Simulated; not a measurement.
## Simulated STM of Ta2CF2 MXene, 2 layers, AB

Wanted: filled- and empty-state images of Ta2CF2 MXene, 2 layers, AB.

Program: an electronic-structure code. Level of theory: plane-wave DFT, PBE-D3(BJ), built-in PAW, in the first sound run; inputs show where later runs differ. Results are calculated unless marked as measured.

This is a report of a sequence of runs, with most program output left out.

## Step 1: The structure

The cell holds 10 atoms: 4 F, 4 Ta and 2 C. Its edges and angles: a = 3.226 Å, b = 3.226 Å, c = 54.372 Å, α = 90.0°, β = 90.0°, γ = 120.0°. Vacuum lies along c.

Structure file:

```cif
data_structure
_symmetry_space_group_name_H-M 'P 1'
_symmetry_Int_Tables_number 1
_cell_length_a 3.2261
_cell_length_b 3.2261
_cell_length_c 54.3715
_cell_angle_alpha 90.000
_cell_angle_beta 90.000
_cell_angle_gamma 120.000
_cell_volume 490.06
loop_
_atom_site_label
_atom_site_type_symbol
_atom_site_fract_x
_atom_site_fract_y
_atom_site_fract_z
_atom_site_occupancy
F1 F 0.33333 0.66667 0.39267 1
Ta2 Ta 0.66667 0.33333 0.41051 1
C3 C 0.00000 0.00000 0.43392 1
Ta4 Ta 0.33333 0.66667 0.45733 1
F5 F 0.66667 0.33333 0.47517 1
F6 F 0.66667 0.33333 0.52483 1
Ta7 Ta 0.00000 0.00000 0.54267 1
C8 C 0.33333 0.66667 0.56608 1
Ta9 Ta 0.66667 0.33333 0.58949 1
F10 F 0.00000 0.00000 0.60733 1
```

## Step 2: Relaxing the slab

The starting cell is a guess, so the in-plane lattice and the atoms are relaxed first, with the slab cut off from its images along the normal.

File input.yaml:

```yaml
crystal:
  lattice:
    - [3.22608, 0.0, 0.0]
    - [-1.61304, 2.7938672346, 0.0]
    - [0.0, 0.0, 54.371500067]
  atoms:
    - { symbol: F, position: [0.3333333333, 0.6666666667, 0.3926689529] }
    - { symbol: Ta, position: [0.6666666667, 0.3333333333, 0.4105082584] }
    - { symbol: C, position: [0.0, 0.0, 0.4339198843] }
    - { symbol: Ta, position: [0.3333333333, 0.6666666667, 0.4573315101] }
    - { symbol: F, position: [0.6666666667, 0.3333333333, 0.4751708156] }
    - { symbol: F, position: [0.6666666667, 0.3333333333, 0.5248291844] }
    - { symbol: Ta, position: [0.0, 0.0, 0.5426684899] }
    - { symbol: C, position: [0.3333333333, 0.6666666667, 0.5660801157] }
    - { symbol: Ta, position: [0.6666666667, 0.3333333333, 0.5894917416] }
    - { symbol: F, position: [0.0, 0.0, 0.6073310471] }
  periodic: [true, true, false]
kpoints:
  mp_grid: { grid: [10, 10, 1] }
hamiltonian:
  xc: pbe
  dispersion: d3bj
scf:
  occupations: { method: fermi_dirac, width: 0.05 }
  convergence: { dr2_threshold: 1.0e-09 }
relax:
  f_tol: 0.015
  max_steps: 90
  cell: {}
output:
  write_potential: true
  write_density: true
  volumetric_format: npy
```

The run is started by

```bash
$ dft run input.yaml --threads 2 --pin off --max-ram 3072MiB --backend cpu --events-out ev --progress --plain --runs-dir out
```

It took 6 min on 2 threads of Arm Neoverse N1, shared host; peak memory 0.93 GiB.

Step by step:

```
step  energy less that of the first step (eV)  largest force component (eV/Å)  volume (Å³)
   1                                   0.0000                          7.8547       490.06
   2                                  -4.6257                          2.2574       490.26
   3                                  -5.0885                          1.6081       477.26
   4                                  -5.2915                          0.2706       478.85
   5                                  -5.3149                          0.0573       475.80
   6                                  -5.3188                          0.0128       475.09
   7                                  -5.3193                          0.0111       474.93
  8*                                  -5.3092                          0.0111       474.93
   9                                  -5.3096                          0.0086       474.50
 10*                                  -5.3093                          0.0086       474.50
```

Relaxation steps marked * repeat the geometry before them on a plane-wave basis chosen anew for their cell, so energy and pressure can jump there.

The run keeps the 12 symmetry operations that it works with, so distortions that break them were not tested.

```
cell as run  before  after  change
      a (Å)   3.226  3.174  -1.6 %
      b (Å)   3.226  3.174  -1.6 %
```

The atoms that moved most (Å, along periodic axes as changes of fractional coordinates times the final cell, across vacuum about the mean position):

```
atom     dx     dy      dz  length
  F1  0.000  0.000  -0.577   0.577
 F10  0.000  0.000   0.577   0.577
 Ta7  0.000  0.000   0.479   0.479
 Ta4  0.000  0.000  -0.479   0.479
  C8  0.000  0.000   0.306   0.306
  C3  0.000  0.000  -0.306   0.306
 Ta9  0.000  0.000   0.134   0.134
 Ta2  0.000  0.000  -0.134   0.134
```

The relaxed structure:

```cif
data_structure
_symmetry_space_group_name_H-M 'P 1'
_symmetry_Int_Tables_number 1
_cell_length_a 3.1744
_cell_length_b 3.1744
_cell_length_c 54.3715
_cell_angle_alpha 90.000
_cell_angle_beta 90.000
_cell_angle_gamma 120.000
_cell_volume 474.50
loop_
_atom_site_label
_atom_site_type_symbol
_atom_site_fract_x
_atom_site_fract_y
_atom_site_fract_z
_atom_site_occupancy
F1 F 0.33333 0.66667 0.38206 1
Ta2 Ta 0.66667 0.33333 0.40804 1
C3 C 0.00000 0.00000 0.42828 1
Ta4 Ta 0.33333 0.66667 0.44852 1
F5 F 0.66667 0.33333 0.47435 1
F6 F 0.66667 0.33333 0.52565 1
Ta7 Ta 0.00000 0.00000 0.55148 1
C8 C 0.33333 0.66667 0.57172 1
Ta9 Ta 0.66667 0.33333 0.59196 1
F10 F 0.00000 0.00000 0.61794 1
```

This step gave:

```
energy at zero smearing : -43471.1574 eV
```

The lattice constant a goes from 3.226 to 3.174 Å.

## Step 3: Images and spectra

This step: plane-wave DFT, PBE-D3(BJ), built-in PAW; Tersoff-Hamann images.

In the Tersoff-Hamann model the current follows the density of the states between the Fermi level and the bias, at the tip's place. That density is a faint tail, so the mesh is dense, empty bands are added and converged tightly, and narrow windows give the spectrum.

The cell differs from the one that the last finished run ended in (c 54.372 → 29.825 Å).

File input.yaml:

```yaml
crystal:
  lattice:
    - [3.1744352963, 0.0, 0.0]
    - [-1.5872176481, 2.7491416093, 0.0]
    - [0.0, 0.0, 29.825160456]
  atoms:
    - { symbol: F, position: [0.3333333333, 0.6666666667, 0.2849942756] }
    - { symbol: Ta, position: [0.6666666667, 0.3333333333, 0.3323577546] }
    - { symbol: C, position: [0.0, 0.0, 0.3692592679] }
    - { symbol: Ta, position: [0.3333333333, 0.6666666667, 0.406151665] }
    - { symbol: F, position: [0.6666666667, 0.3333333333, 0.4532465555] }
    - { symbol: F, position: [0.6666666667, 0.3333333333, 0.5467534445] }
    - { symbol: Ta, position: [0.0, 0.0, 0.593848335] }
    - { symbol: C, position: [0.3333333333, 0.6666666667, 0.6307407321] }
    - { symbol: Ta, position: [0.6666666667, 0.3333333333, 0.6676422454] }
    - { symbol: F, position: [0.0, 0.0, 0.7150057244] }
kpoints:
  mp_grid: { grid: [24, 24, 1] }
hamiltonian:
  xc: pbe
  dispersion: d3bj
scf:
  occupations: { method: fermi_dirac, width: 0.05 }
  convergence: { dr2_threshold: 1.0e-09 }
  n_extra_bands: 18
efield:
  axis: 3
  dipole_correction: true
  ramp_position: 0.97
  ramp_width: 0.06
output:
  band_densities:
    - { e_range: [-1.0, 0] }
    - { e_range: [-1.5, 0] }
    - { e_range: [-2.5, 0] }
    - { e_range: [0, 1.0] }
    - { e_range: [0, 1.5] }
    - { e_range: [0, 2.5] }
    - { e_range: [-3.0, -2.8] }
    - { e_range: [-2.8, -2.6] }
    - { e_range: [-2.6, -2.4] }
    - { e_range: [-2.4, -2.2] }
    - { e_range: [-2.2, -2.0] }
    - { e_range: [-2.0, -1.8] }
    - { e_range: [-1.8, -1.6] }
    - { e_range: [-1.6, -1.4] }
    - { e_range: [-1.4, -1.2] }
    - { e_range: [-1.2, -1.0] }
    - { e_range: [-1.0, -0.8] }
    - { e_range: [-0.8, -0.6] }
    - { e_range: [-0.6, -0.4] }
    - { e_range: [-0.4, -0.2] }
    - { e_range: [-0.2, 0.0] }
    - { e_range: [0.0, 0.2] }
    - { e_range: [0.2, 0.4] }
    - { e_range: [0.4, 0.6] }
    - { e_range: [0.6, 0.8] }
    - { e_range: [0.8, 1.0] }
    - { e_range: [1.0, 1.2] }
    - { e_range: [1.2, 1.4] }
    - { e_range: [1.4, 1.6] }
    - { e_range: [1.6, 1.8] }
    - { e_range: [1.8, 2.0] }
    - { e_range: [2.0, 2.2] }
    - { e_range: [2.2, 2.4] }
    - { e_range: [2.4, 2.6] }
    - { e_range: [2.6, 2.8] }
    - { e_range: [2.8, 3.0] }
  band_residual_tolerance: 0.0001
  dos: { projected: true, e_range: [-5, 4] }
  write_potential: true
  write_density: true
  volumetric_format: npy
basis:
  ecutwfc: "600 eV"
```

The job ended after 5 min (2 threads; peak memory 1.9 GiB; 9.8 min of CPU time).

This step gave:

```yaml
energy_at_zero_smearing: -43471.1873 eV
work_function_upper_face: 3.830 eV
dipole_along_the_normal: -1.83e-7 e·Å
decay_constant_at_minus_1_v: 1.189 Å⁻¹
decay_constant_at_minus_1p5_v: 1.206 Å⁻¹
decay_constant_at_minus_2p5_v: 1.230 Å⁻¹
decay_constant_at_plus_1_v: 0.9383 Å⁻¹
decay_constant_at_plus_1p5_v: 0.8904 Å⁻¹
decay_constant_at_plus_2p5_v: 0.8213 Å⁻¹
```

Tip height over the top atom over a1 and a2. Constant current at the density 7.094e-05 e/Å^3, sample bias +1 V.

Ten even steps from '_' (2.984 Å) to '@' (3.028 Å):
```
@@@@@@%%####**====--::..........::--====**####%%@@@@@@
@@@@%%%%##**++==--::............::--==++**##%%%%@@@@@@
@@%%%%##**++==--::::....__....::::--==++**##%%%%@@@@@@
%%####**++==--::::..________..::::--==++**####%%%%%%%%
####**++==--::::..__________..::::--==++**######%%%%##
****++==--::::..____________..::::--==++****##########
++====--::::..______________..::::--====++************
====--::::..________________..::::--====++++++++++++++
----::::..__________________..::::----================
::::....____________________....::::--------==--------
::......__________________......::::::::::----::::::::
......____________________........::::::::::::::::::..
........______________................................
......................................................
......::::::::::::::............________________......
::::::::::::::::::::::::......__________________......
::------------------::::::....________________....::::
--================----::::....______________....::::--
====++++++++++======--::::....____________....::::--==
++************++++==--::::....__________....::::--==++
**##########****++==----::....________....::----==++**
####%%%%######**++====--::....______....::--====++**##
%%%%%%%%%%####**++==--::::....____....::::--==++**####
@@@@@@@@%%%%##**++==--::::..........::::--==++**##%%%%
@@@@@@@@%%%%##**++==--::::........::::--==++**##%%%%@@
@@@@@@@@%%####**++==--::..........::--==++**####%%@@@@
@@@@@@@@%%##**++==--::::........::::--==++**##%%@@@@@@
```
Columns: a1 from 0 to 0.963; rows upwards: a2 from 0 to 0.963.

Tip height over the top atom over a1 and a2. Constant current at the density 4.262e-06 e/Å^3, sample bias +1 V.

Ten even steps from '_' (4.497 Å) to '@' (4.510 Å):
```
@@@@%%##**++----::..______________..::----++**##%%@@@@
@@%%##**++==--::..________________..::--==++**##%%@@@@
%%##**++==--::..__________________..::--==++**##%%%%%%
****++==--::..____________________..::--==++****######
**++==--::..______________________..::--==++**********
==----::..________________________..::----==++++++++++
----::..__________________________..::------========--
::::..____________________________..::::--------------
....______________________________....::::::----::::::
____________________________________....::::::::::....
____________________________________................__
______________________________________..........______
________________________________________....__________
______________________________________________________
______________________________________________________
______________________________________________________
__..................__________________________________
..::::::::::::::::......__________________________....
::--------------::::......____________________......::
----========------::::......______________......::::--
==++++++++++==----::::......____________......::::----
************++==----::....______________....::----==++
**######****++==----::....____________....::----==++**
%%%%%%%%##**++==--::::..______________..::::--==++**##
@@@@@@%%##**++==--::....____________....::--==++**##%%
@@@@@@%%##**++----::..______________..::----++**##%%@@
@@@@@@%%****==--::..________________..::--==****%%@@@@
```
Columns: a1 from 0 to 0.963; rows upwards: a2 from 0 to 0.963.

Tip height over the top atom over a1 and a2. Constant current at the density 8.118e-08 e/Å^3, sample bias -1 V.

Ten even steps from '0' (4.472 Å) to '9' (4.547 Å):
```
999876543321111123345678999
998876543211111123456788999
988765432111111123456788999
877654322110011223456778888
766543221000001223456677887
655432210000001223455667776
544322100000001223445666666
433221000000001223345555555
332110000000001123344444444
221110000000011122333333333
211100000000011122233333322
111100000000111112222222221
111110000011111111111111111
111111111111111111111111111
111122222111111111111111111
222222222222111111111111111
233333333322211110000111122
334444443332211110001111223
445555544433211110011112334
556666555433211110111123345
667776665433211111111233456
778877665433211111112334566
888887765433211111123345677
999988765433211111233456788
999988765432211112234567889
999987665432111112345667899
999987654322111122345678999
```
Columns: a1 from 0 to 0.963; rows upwards: a2 from 0 to 0.963.

Tip height over the top atom over a1 and a2. Constant current at the density 9.346e-08 e/Å^3, sample bias -2.5 V.

Ten even steps from '_' (4.472 Å) to '@' (4.551 Å):
```
@@@@@@%%##**++==--::::..........::::--==++**##%%@@@@@@
@@@@%%####**++==--::............::--==++**####%%@@@@@@
%%%%####**++==--::......__......::--==++**####%%%%@@@@
%%####**++==--::::..________..::::--==++**####%%%%%%%%
##****++==--::::..__________..::::--==++****##########
**++++==--::::..____________..::::--==++++****######**
++====--::::..______________..::::--====++++********++
==----::::..________________..::::----====++++++++++==
--::::....__________________....::::----============--
::::....____________________....::::------------------
........__________________........::::::::::::::::::::
......____________________..........::::::::::::::....
........______________................................
......................................................
........::::::::::..............________________......
..::::::::::::::::::::........__________________......
::::--------------::::::......________________......::
----============------::::....______________....::::--
====++++++++++====----::::....____________....::::----
++++********++++====--::::....__________....::::--====
****######****++++==--::::....________....::::--==++++
############****++==--::::....______....::::--==++****
%%%%%%%%%%####**++==--::::....____....::::--==++**####
%%@@@@%%%%####**++==--::::..........::::--==++**####%%
@@@@@@@@%%####**++==--::............::--==++**####%%@@
@@@@@@@@%%##**++==----::..........::----==++**##%%@@@@
@@@@@@%%%%##**++==--::............::--==++**##%%%%@@@@
```
Columns: a1 from 0 to 0.963; rows upwards: a2 from 0 to 0.963.

Density over a1 and a2. Constant height 4.5 Å over the top atom, sample bias +2.5 V.

Ten even steps from '0' (3.92 × 1e-5 e/Å³) to '9' (4.00 × 1e-5 e/Å³):
```
998754322110000011223457899
887643221100000011223467889
776532211000000011223567788
654322100000000001223456777
543221000000000001223456666
432210000000000001223445554
322100000000000001223344443
221100000000000011223333333
211000000000000011222333322
110000000000000011222222222
100000000000000011222222221
100000000000000111222222211
100000000000001112222222211
100000000000011122223222211
100000000000111222333322211
111100001111112223333322211
111111111111122233333322211
222222222222222333333322222
222222222222222333333222222
333333333222223333333222223
444544433322222333322222333
556655443322222222222223344
677766543322222222222233456
788776543322222222222334567
898876543222111111222345678
999876433221111111223346789
998765432211111111223456789
```
Columns: a1 from 0 to 0.963; rows upwards: a2 from 0 to 0.963.

Local density of states 4 A over the top atom against energy, zero at the Fermi level; values in e/(Å³ eV):

```
energy (eV)  mean over the cell  over F (atom 10)  over Ta (atom 9)  over C (atom 8)
      -2.90              3.9e-8            5.1e-8            2.8e-8           3.8e-8
      -2.70              3.8e-8            4.7e-8            3.1e-8           3.6e-8
      -2.30              3.8e-8            5.4e-8            2.7e-8           3.4e-8
      -2.10             6.1e-10           5.4e-10           6.7e-10          6.1e-10
      -1.70              9.5e-9            8.8e-9            1.0e-8           9.3e-9
      -1.50              3.2e-8            3.9e-8            2.9e-8           3.0e-8
      -1.10              7.7e-8            9.7e-8            6.9e-8           6.7e-8
      -0.90              1.0e-7            1.3e-7            8.6e-8           8.2e-8
      -0.50              3.2e-7            3.7e-7            2.9e-7           2.9e-7
      -0.30              4.8e-7            5.5e-7            4.5e-7           4.5e-7
      -0.10              3.0e-7            3.7e-7            2.8e-7           2.6e-7
       0.30              2.5e-7            2.9e-7            2.4e-7           2.3e-7
       0.50              2.3e-6            2.5e-6            2.3e-6           2.3e-6
       0.90              2.6e-5            2.7e-5            2.6e-5           2.6e-5
       1.10              2.7e-5            2.7e-5            2.6e-5           2.6e-5
       1.50              5.4e-5            5.5e-5            5.4e-5           5.3e-5
       1.70              4.6e-5            4.6e-5            4.6e-5           4.5e-5
       2.10              5.7e-5            5.8e-5            5.7e-5           5.7e-5
       2.30              6.1e-5            6.2e-5            6.2e-5           6.1e-5
       2.70              9.4e-5            9.5e-5            9.5e-5           9.3e-5
       2.90              2.7e-4            2.7e-4            2.7e-4           2.7e-4
```

[end of part 1 of 2]

[Logs are printed without paths, hosts, clocks, repeated set-up lines and the standing remarks that a program may print on its own settings, such as how far it seeks lower states.]

[Hosts, paths, dates, database ids (printed as entryN), source tags and the programs' standing remarks are cut or masked in the printed files.]
